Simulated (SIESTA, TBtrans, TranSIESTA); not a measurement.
**Transport through Pb(111) with the stacking steps - + + -**

A study of how the conductance of Pb(111) with the stacking steps - + + - changes with the level of theory. The current runs along the third cell vector; the first and last atoms are layers of the leads.

Calculated with SIESTA 5.4.2, TranSIESTA 5.4.2 and TBtrans 5.4.2; PBE, numerical atomic orbitals (DZP), PseudoDojo norm-conserving files converted to PSML; other levels are named step by step, in the first sound run; inputs show where later runs differ.

**1. The starting structure**

The cell holds 16 atoms: 16 Pb. Its edges and angles: a = 3.557 Å, b = 3.557 Å, c = 46.465 Å, α = 90.0°, β = 90.0°, γ = 60.0°. Regions: left electrode layer, 3 atoms (3 Pb); scattering region, 10 atoms (10 Pb); right electrode layer, 3 atoms (3 Pb). The structure's axis is c.

Coordinates:

```xyz
16
Lattice="3.5567 0.0000 0.0000 1.7784 3.0802 0.0000 0.0000 0.0000 46.4651" Properties=species:S:1:pos:R:3 pbc="T T T"
Pb    0.0000    0.0000    1.4520
Pb    1.7784    1.0267    4.3561
Pb    3.5567    2.0535    7.2602
Pb    0.0000    0.0000   10.1643
Pb    1.7784    1.0267   13.0683
Pb    3.5567    2.0535   15.9724
Pb    1.7784    1.0267   18.8765
Pb    3.5567    2.0535   21.7805
Pb    0.0000    0.0000   24.6846
Pb    3.5567    2.0535   27.5887
Pb    0.0000    0.0000   30.4928
Pb    1.7784    1.0267   33.3968
Pb    3.5567    2.0535   36.3009
Pb    0.0000    0.0000   39.2050
Pb    1.7784    1.0267   42.1090
Pb    3.5567    2.0535   45.0131
```

**2. Bulk run of the lead**

The half-infinite leads enter through self-energies, which come from the Hamiltonian of one bulk principal layer. This run also gives the lead's Fermi level, to which the junction is matched.

ELEC.fdf reads:

```
SystemLabel ELEC
NumberOfAtoms 3
NumberOfSpecies 1
%block ChemicalSpeciesLabel
  1 82 Pb
%endblock ChemicalSpeciesLabel
LatticeConstant 1.0 Ang
%block LatticeVectors
  3.556747 0.000000 0.000000
  1.778374 3.080233 0.000000
  0.000000 0.000000 8.712216
%endblock LatticeVectors
AtomicCoordinatesFormat Ang
%block AtomicCoordinatesAndAtomicSpecies
  0.000000 0.000000 1.452036 1
  1.778374 1.026744 4.356108 1
  3.556747 2.053489 7.260180 1
%endblock AtomicCoordinatesAndAtomicSpecies
XC.Functional GGA
XC.Authors PBE
PAO.BasisSize DZP
PAO.EnergyShift 0.01 Ry
PAO.SplitNorm 0.15
Mesh.Cutoff 250 Ry
ElectronicTemperature 300 K
Spin non-polarized
MaxSCFIterations 200
SCF.MustConverge true
SCF.DM.Tolerance 0.0001
SCF.H.Tolerance 0.001 eV
SCF.Mixer.Method Pulay
SCF.Mixer.Weight 0.05
SCF.Mixer.History 10
WriteMullikenPop 1
%block kgrid.MonkhorstPack
  8 0 0 0.0
  0 8 0 0.0
  0 0 12 0.0
%endblock kgrid.MonkhorstPack
Diag.ParallelOverK true
TS.HS.Save true
TS.DE.Save true
```

Launch:

```console
$ OMP_NUM_THREADS=1 mpirun -n 4 siesta ELEC.fdf > dzp.lead.out
```

Log:

```text
[set-up: chosen lines alone; mixer, timer, moment and ruler lines and repeats of a warning are left out throughout]
                           *  WELCOME TO SIESTA  *
reinit: Reading from file ELEC.fdf
reinit: System Label: ELEC
Semicore shell(s) with 10 electrons included in the valence for Pb
%block PAO.Basis                 # Define Basis set
# WARNING: This information might be incomplete!
Pb                    4                    # Species label, number of l-shells
 n=6   0   2                         # n, l, Nzeta
   5.458      3.944
   1.000      1.000
 n=6   1   2                         # n, l, Nzeta
   7.641      5.652
   1.000      1.000
 n=5   2   1                         # n, l, Nzeta
   3.677
   1.000
 n=6   2   1                         # n, l, Nzeta
   7.641
   1.000
%endblock PAO.Basis
siesta: System type = bulk
initatomlists: Number of atoms, orbitals, and projectors:      3    54    54
redata: Spin configuration                          = none
redata: Mesh Cutoff                                 =   250.0000 Ry
redata: Max. number of SCF Iter                     =      200
Total number of electrons:    42.000000
siesta: k-grid: Number of k-points = 424
Attempting to read DM from file... Failed...
InitMesh: MESH = 30 x 30 x 90 = 81000
InitMesh: Mesh cutoff (required, used) =   250.000   262.167 Ry
[...]
iscf     Eharris(eV)        E_KS(eV)     FreeEng(eV)     dDmax    Ef(eV) dHmax(eV)
   scf:    1    -5745.546641    -5742.723402    -5742.726873  0.570394 -2.937749  2.752576
   scf:    2    -5742.855246    -5742.789695    -5742.793188  0.013260 -2.954344  2.556273
   scf:    3    -5743.478143    -5743.188283    -5743.192685  0.144476 -3.173469  0.051900
   scf:    4    -5743.185290    -5743.187067    -5743.191554  0.008978 -3.191943  0.142008
   scf:    5    -5743.189409    -5743.188369    -5743.192788  0.006444 -3.184946  0.016920
   scf:    6    -5743.188417    -5743.188395    -5743.192805  0.000768 -3.184091  0.002171
   scf:    7    -5743.188398    -5743.188397    -5743.192805  0.000075 -3.184047  0.000715
SCF Convergence by DM+H criterion
max |DM_out - DM_in|         :     0.0000753683
max |H_out - H_in|      (eV) :     0.0007151718
SCF cycle converged after 7 iterations
[...]
siesta: E_KS(eV) =            -5743.1884
[...]
Max    0.000001    constrained
[...]
siesta: Final energy (eV):
siesta:  Band Struct. =    -711.691123
siesta:       Kinetic =    2800.461458
siesta:       Hartree =    1054.896108
siesta:         Edftu =       0.000000
siesta:       Eso     =       0.000000
siesta:    Ext. field =       0.000000
siesta:         Exch. =   -1524.682756
siesta:         Corr. =    -104.254644
siesta:     Bulk bias =       0.000000
siesta:   Exch.-corr. =   -1628.937399
siesta:  Ion-electron =   -4697.634929
siesta:       Ion-ion =   -3271.973634
siesta:       Ekinion =       0.000000
siesta: D3 dispersion =       0.000000
siesta:         Total =   -5743.188397
siesta:         Fermi =      -3.184047
[...]
WARNING: BASIS_ENTHALPY and BASIS_HARRIS_ENTHALPY files are deprecated. They will be removed in future releases.
[...]
Mulliken Atomic Populations:
Atom #   charge [q] valence [e]  Species
     1    -0.000000   14.000000  Pb
     2     0.000000   14.000000  Pb
     3     0.000000   14.000000  Pb
--------------------
 Total     0.000000
[...]
Job completed
Job completed
```

Run time: 9 s. Hardware: 4 MPI ranks of Arm Neoverse N1, shared host; peak memory 0.66 GiB.

This step gave:

| Item | Value |
| --- | --- |
| free energy | -5743.1928 eV |
| Fermi energy | -3.184 eV |
| orbitals | 54 |
| largest coupling past the next principal layer | 0 eV |

SIESTA lists orbital radii in bohr. The longest on the lead's atoms, 7.64 bohr, is 4.04 Å, so two such orbitals overlap up to 8.09 Å; the nearest atoms of layers two apart are 11.80 Å apart. The projectors of the pseudopotentials let the Hamiltonian reach a little farther than the overlap.

The open system couples each principal layer to its neighbours alone. The stored Hamiltonian has no element past the next layer.

**3. Self-consistent junction, 0 V, case PBE, DZP**

This step: PBE, numerical atomic orbitals (DZP), PseudoDojo norm-conserving files converted to PSML; open system by non-equilibrium Green functions (TranSIESTA 5.4.2).

The scattering region is made self-consistent with the leads attached; the density comes from a contour in the complex plane, and the charge is free to flow in or out.

DEV.fdf reads:

```
SystemLabel DEV
NumberOfAtoms 16
NumberOfSpecies 1
%block ChemicalSpeciesLabel
  1 82 Pb
%endblock ChemicalSpeciesLabel
LatticeConstant 1.0 Ang
%block LatticeVectors
  3.556747 0.000000 0.000000
  1.778374 3.080233 0.000000
  0.000000 0.000000 46.465150
%endblock LatticeVectors
AtomicCoordinatesFormat Ang
%block AtomicCoordinatesAndAtomicSpecies
  0.000000 0.000000 1.452036 1
  1.778374 1.026744 4.356108 1
  3.556747 2.053489 7.260180 1
  0.000000 0.000000 10.164251 1
  1.778374 1.026744 13.068323 1
  3.556747 2.053489 15.972395 1
  1.778374 1.026744 18.876467 1
  3.556747 2.053489 21.780539 1
  0.000000 0.000000 24.684611 1
  3.556747 2.053489 27.588683 1
  0.000000 0.000000 30.492754 1
  1.778374 1.026744 33.396826 1
  3.556747 2.053489 36.300898 1
  0.000000 0.000000 39.204970 1
  1.778374 1.026744 42.109042 1
  3.556747 2.053489 45.013114 1
%endblock AtomicCoordinatesAndAtomicSpecies
XC.Functional GGA
XC.Authors PBE
PAO.BasisSize DZP
PAO.EnergyShift 0.01 Ry
PAO.SplitNorm 0.15
Mesh.Cutoff 250 Ry
ElectronicTemperature 300 K
Spin non-polarized
MaxSCFIterations 200
SCF.MustConverge true
SCF.DM.Tolerance 0.002
SCF.H.Tolerance 0.03 eV
TS.SCF.DM.Tolerance 0.0001
TS.SCF.H.Tolerance 2.205e-04 Ry
SCF.Mixer.Method Pulay
SCF.Mixer.Weight 0.05
SCF.Mixer.History 10
WriteMullikenPop 1
%block kgrid.MonkhorstPack
  8 0 0 0.0
  0 8 0 0.0
  0 0 2 0.0
%endblock kgrid.MonkhorstPack
%block TS.Elecs
  Left
  Right
%endblock TS.Elecs
%block TS.Elec.Left
  HS ELEC.TSHS
  DM-init bulk
  chemical-potential Left
  semi-inf-direction -A3
  electrode-position 1
  bulk true
  Eta 0.0001 eV
  Out-of-core true
  tbt.Out-of-core false
%endblock TS.Elec.Left
%block TS.Elec.Right
  HS ELEC.TSHS
  DM-init bulk
  chemical-potential Right
  semi-inf-direction +A3
  electrode-position end -1
  bulk true
  Eta 0.0001 eV
  Out-of-core true
  tbt.Out-of-core false
%endblock TS.Elec.Right
%block TS.ChemPots
  Left
  Right
%endblock TS.ChemPots
%block TS.ChemPot.Left
  mu V/2
  contour.eq
    begin
      C-Left
      T-Left
    end
%endblock TS.ChemPot.Left
%block TS.Contour.C-Left
  part circle
  from -40.0 eV + V/2 to -10 kT + V/2
  points 25
  method g-legendre
%endblock TS.Contour.C-Left
%block TS.Contour.T-Left
  part tail
  from prev to inf
  points 10
  method g-fermi
%endblock TS.Contour.T-Left
%block TS.ChemPot.Right
  mu -V/2
  contour.eq
    begin
      C-Right
      T-Right
    end
%endblock TS.ChemPot.Right
%block TS.Contour.C-Right
  part circle
  from -40.0 eV - V/2 to -10 kT - V/2
  points 25
  method g-legendre
%endblock TS.Contour.C-Right
%block TS.Contour.T-Right
  part tail
  from prev to inf
  points 10
  method g-fermi
%endblock TS.Contour.T-Right
TS.Elecs.Neglect.Principal true
TS.Contours.Eq.Pole 2.5 eV
%block TS.Contours.nEq
  neq
%endblock TS.Contours.nEq
%block TS.Contour.nEq.neq
  part line
  from -|V|/2 - 5 kT to |V|/2 + 5 kT
  delta 0.02 eV
  method mid-rule
%endblock TS.Contour.nEq.neq
Diag.ParallelOverK true
SaveElectrostaticPotential true
DM.UseSaveDM true
SolutionMethod transiesta
TS.Voltage 0 eV
TS.SCF.dQ.Converge false
TS.Contours.nEq.Eta 0.005 eV
```

Launch:

```console
$ OMP_NUM_THREADS=1 mpirun -n 4 siesta DEV.fdf > dzp.scf0.out
```

Log:

```text
[set-up: chosen lines alone; mixer, timer, moment and ruler lines and repeats of a warning are left out throughout]
                           *  WELCOME TO SIESTA  *
reinit: Reading from file DEV.fdf
reinit: System Label: DEV
Semicore shell(s) with 10 electrons included in the valence for Pb
# WARNING: This information might be incomplete!
siesta: System type = bulk
initatomlists: Number of atoms, orbitals, and projectors:     16   288   288
redata: Spin configuration                          = none
redata: Mesh Cutoff                                 =   250.0000 Ry
redata: Max. number of SCF Iter                     =      200
Total number of electrons:   224.000000
siesta: k-grid: Number of k-points = 77
Electrode: Left has very few k-points in the semi-infinite direction, at least 20 is recommended.
ts: Voltage                                         =    0.0000 Volts
ts: Electronic temperature                          =  300.000000 K
ts: Solution method                                 =    BTD
ts:           >> Electrodes <<
ts: >> Left
ts:   Semi-infinite direction for electrode         = negative wrt. E3
ts:   Chemical shift                                =    0.000000 eV
ts:   Electronic temperature                        =  300.000000 K
ts:   Bulk H, S in electrode region                 =    T
ts: >> Right
ts:   Semi-infinite direction for electrode         = positive wrt. E3
ts:   Chemical shift                                =    0.000000 eV
ts:   Electronic temperature                        =  300.000000 K
ts:   Bulk H, S in electrode region                 =    T
ts:            >> Residual contour <<
ts:    Number of poles                              =   16
ts:          >> Equilibrium contour <<
 Left principal cell is perfect!
 Right principal cell is perfect!
Attempting to read DM, EDM from TSDE file... Failed...
Attempting to read DM from file... Failed...
transiesta: Initialization run using siesta
InitMesh: MESH = 30 x 30 x 450 = 405000
InitMesh: Mesh cutoff (required, used) =   250.000   259.222 Ry
[...]
iscf     Eharris(eV)        E_KS(eV)     FreeEng(eV)     dDmax    Ef(eV) dHmax(eV)
   scf:    1   -30642.073757   -30627.528768   -30627.546743  0.572063 -2.939024  6.936706
   scf:    2   -30595.542809   -30617.997998   -30618.017301  0.041320 -2.808975 58.716794
   scf:    3   -30631.102917   -30627.625224   -30627.644103  0.018833 -2.943012 15.107497
   scf:    4   -30629.170438   -30628.471521   -30628.490452  0.024692 -3.023938  9.165596
   scf:    5   -30630.442570   -30629.677371   -30629.698100  0.106973 -3.496496 12.761092
   scf:    6   -30629.973827   -30630.176084   -30630.195496  0.020688 -3.616981  2.474174
   scf:    7   -30630.185438   -30630.197500   -30630.217261  0.004988 -3.627325  0.765211
   scf:    8   -30630.195935   -30630.197684   -30630.217485  0.001205 -3.631409  0.862476
   scf:    9   -30630.175241   -30630.194477   -30630.214018  0.001423 -3.640289  1.373377
   scf:   10   -30630.190304   -30630.199062   -30630.218825  0.002132 -3.633814  0.655574
   scf:   11   -30630.199530   -30630.200498   -30630.220162  0.000830 -3.638455  0.183194
   scf:   12   -30630.200592   -30630.200601   -30630.220286  0.000163 -3.637987  0.009968
SCF Convergence by DM+H criterion
max |DM_out - DM_in|         :     0.0001633347
max |H_out - H_in|      (eV) :     0.0099679144
SCF cycle converged after 12 iterations
[...]
*  WELCOME TO TRANSIESTA  *
[...]
transiesta: Initializing bulk DM in electrodes.
[...]
transiesta: Charge distribution, target =    224.00000
Total charge                  [Q]  :    223.99451
Device                        [D]  :    139.45357
Left                          [E1] :    41.44715
Left                 / device [C1] :     0.54890
Right                         [E2] :    41.44715
Right                / device [C2] :     0.54490
Other                         [O]  :      0.55285
Excess charge                [dQ]  : -5.48696E-03
ts-q:         D        E1        C1        E2        C2         dQ
ts-q:   139.379    41.447     0.548    41.447     0.517 -0.108E+00
[...]
iscf     Eharris(eV)        E_KS(eV)     FreeEng(eV)     dDmax    Ef(eV) dHmax(eV)
ts-scf:    1   -33894.731038   -33895.508299   -33895.508299  0.012360 -3.637987  1.686185
ts-q:   139.835    41.447     0.644    41.447     0.780  0.706E+00
ts-scf:    2   -33899.421568   -33899.175655   -33899.175655  0.211797 -3.637987 16.509932
ts-q:   139.774    41.447     0.680    41.447     0.639  0.540E+00
ts-scf:    3   -33897.475740   -33899.427318   -33899.427318  0.147165 -3.637987  8.333756
ts-q:   139.504    41.447     0.330    41.447     0.494 -0.225E+00
ts-scf:    4   -33881.353845   -33890.645055   -33890.645055  0.134837 -3.637987 17.572426
ts-q:   139.454    41.447     0.545    41.447     0.560  0.679E-02
ts-scf:    5   -33899.482283   -33896.226104   -33896.226104  0.050434 -3.637987  1.158280
ts-q:   139.453    41.447     0.558    41.447     0.548  0.645E-02
ts-scf:    6   -33896.248490   -33896.246600   -33896.246600  0.005547 -3.637987  0.124893
ts-q:   139.448    41.447     0.554    41.447     0.546 -0.494E-02
ts-scf:    7   -33896.059810   -33896.155767   -33896.155767  0.001483 -3.637987  0.090215
ts-q:   139.449    41.447     0.555    41.447     0.547 -0.191E-02
ts-scf:    8   -33896.211932   -33896.183215   -33896.183215  0.000479 -3.637987  0.041681
ts-q:   139.451    41.447     0.555    41.447     0.549  0.217E-02
ts-scf:    9   -33896.249707   -33896.215608   -33896.215608  0.000863 -3.637987  0.031853
ts-q:   139.446    41.447     0.551    41.447     0.547 -0.905E-02
ts-scf:   10   -33896.025486   -33896.123226   -33896.123226  0.001630 -3.637987  0.194033
ts-q:   139.451    41.447     0.555    41.447     0.550  0.298E-02
ts-scf:   11   -33896.327779   -33896.223247   -33896.223247  0.002356 -3.637987  0.043895
ts-q:   139.449    41.447     0.553    41.447     0.552  0.137E-02
ts-scf:   12   -33896.212446   -33896.218637   -33896.218637  0.000874 -3.637987  0.232811
ts-q:   139.449    41.447     0.554    41.447     0.549 -0.377E-03
ts-scf:   13   -33896.178743   -33896.199330   -33896.199330  0.001181 -3.637987  0.045755
ts-q:   139.449    41.447     0.554    41.447     0.550  0.330E-03
ts-scf:   14   -33896.210756   -33896.204889   -33896.204889  0.000138 -3.637987  0.028448
ts-q:   139.450    41.447     0.554    41.447     0.549  0.118E-03
ts-scf:   15   -33896.199877   -33896.202436   -33896.202436  0.000237 -3.637987  0.003650
ts-q:   139.450    41.447     0.554    41.447     0.549  0.154E-03
ts-scf:   16   -33896.202853   -33896.202637   -33896.202637  0.000035 -3.637987  0.001610
SCF Convergence by DM+H criterion
max |DM_out - DM_in|         :     0.0000348063
max |H_out - H_in|      (eV) :     0.0016097032
     Q(TS) - Q(dev)          :     0.0001538254
SCF cycle converged after 16 iterations
[...]
siesta: E_KS(eV) =           -30630.2153
[...]
Max    0.114693    constrained
[...]
Max    0.114693    constrained
[...]
transiesta: Charge distribution, target =    224.00000
Total charge                  [Q]  :    224.00015
Device                        [D]  :    139.44954
Left                          [E1] :    41.44715
Left                 / device [C1] :     0.55434
Right                         [E2] :    41.44715
Right                / device [C2] :     0.54913
Other                         [O]  :      0.55285
Excess charge                [dQ]  :  1.53825E-04
[...]
siesta: Final energy (eV):
siesta:  Band Struct. =   -3893.944778
siesta:       Kinetic =   14936.359337
siesta:       Hartree =    5527.927996
siesta:         Edftu =       0.000000
siesta:       Eso     =       0.000000
siesta:    Ext. field =       0.000000
siesta:         Exch. =   -8131.694974
siesta:         Corr. =    -556.036087
siesta:     Bulk bias =       0.000000
siesta:   Exch.-corr. =   -8687.731062
siesta:  Ion-electron =  -24956.448961
siesta:       Ion-ion =  -17450.322604
siesta:       Ekinion =       0.000000
siesta: D3 dispersion =       0.000000
siesta:         Total =  -30630.215294
ts:         E-dN  =       0.000000
ts:     Band Stru =   -2437.429812
ts:       Kinetic =    9339.144701
ts:      Ion-elec =  -22625.221668
ts:         Total =  -33896.202637
siesta:         Fermi =      -3.637987
siesta: Atomic forces (eV/Ang):
siesta:      1    0.000000    0.000000    0.000991
siesta:      2    0.000000    0.000001    0.003467
siesta:      3   -0.000002   -0.000002   -0.095783
siesta:      4    0.000000    0.000000    0.038100
siesta:      5   -0.000002   -0.000001   -0.056795
siesta:      6   -0.000002   -0.000002   -0.048434
siesta:      7    0.000004    0.000003    0.114693
siesta:      8    0.000000   -0.000000   -0.001017
siesta:      9   -0.000004   -0.000002   -0.113952
siesta:     10    0.000003    0.000001    0.047354
siesta:     11    0.000002    0.000001    0.057833
siesta:     12   -0.000001    0.000000   -0.040633
siesta:     13   -0.000000   -0.000000    0.009690
siesta:     14    0.000003    0.000002    0.083983
siesta:     15   -0.000001    0.000000    0.001082
siesta:     16    0.000000   -0.000000   -0.000666
siesta: ----------------------------------------
siesta:    Tot    0.000001    0.000000   -0.000086
[...]
WARNING: BASIS_ENTHALPY and BASIS_HARRIS_ENTHALPY files are deprecated. They will be removed in future releases.
[...]
Mulliken Atomic Populations:
Atom #   charge [q] valence [e]  Species
     1    -0.000000   14.000000  Pb
     2    -0.000052   14.000052  Pb
     3    -0.000691   14.000691  Pb
     4     0.000093   13.999907  Pb
     5     0.002213   13.997787  Pb
     6    -0.000858   14.000858  Pb
     7    -0.002805   14.002805  Pb
     8     0.004112   13.995888  Pb
     9    -0.002812   14.002812  Pb
    10    -0.000866   14.000866  Pb
    11     0.002085   13.997915  Pb
    12    -0.000818   14.000818  Pb
    13    -0.001616   14.001616  Pb
    14     0.001864   13.998136  Pb
    15    -0.000003   14.000003  Pb
    16     0.000000   14.000000  Pb
--------------------
 Total    -0.000154
[...]
Job completed
Job completed
```

Run time: 2.3 min. Hardware: 4 MPI ranks; peak memory 0.96 GiB.

This step gave:

```yaml
orbitals: 288
excess_charge_of_the_open_region: 1.54e-4 e
```

The open region is not held to a fixed charge; it ends 1.5e-4 electron over neutrality, which is small.

(Continued in part 2 of 5.)

[Logs are printed without paths, hosts, clocks, repeated set-up lines and the standing remarks that a program may print on its own settings, such as how far it seeks lower states.]

[Hosts, paths, dates, database ids (printed as entryN), source tags and the programs' standing remarks are cut or masked in the printed files.]

[The hand estimate by Mott's formula is printed only where it lies within 25 % of the full integral.]
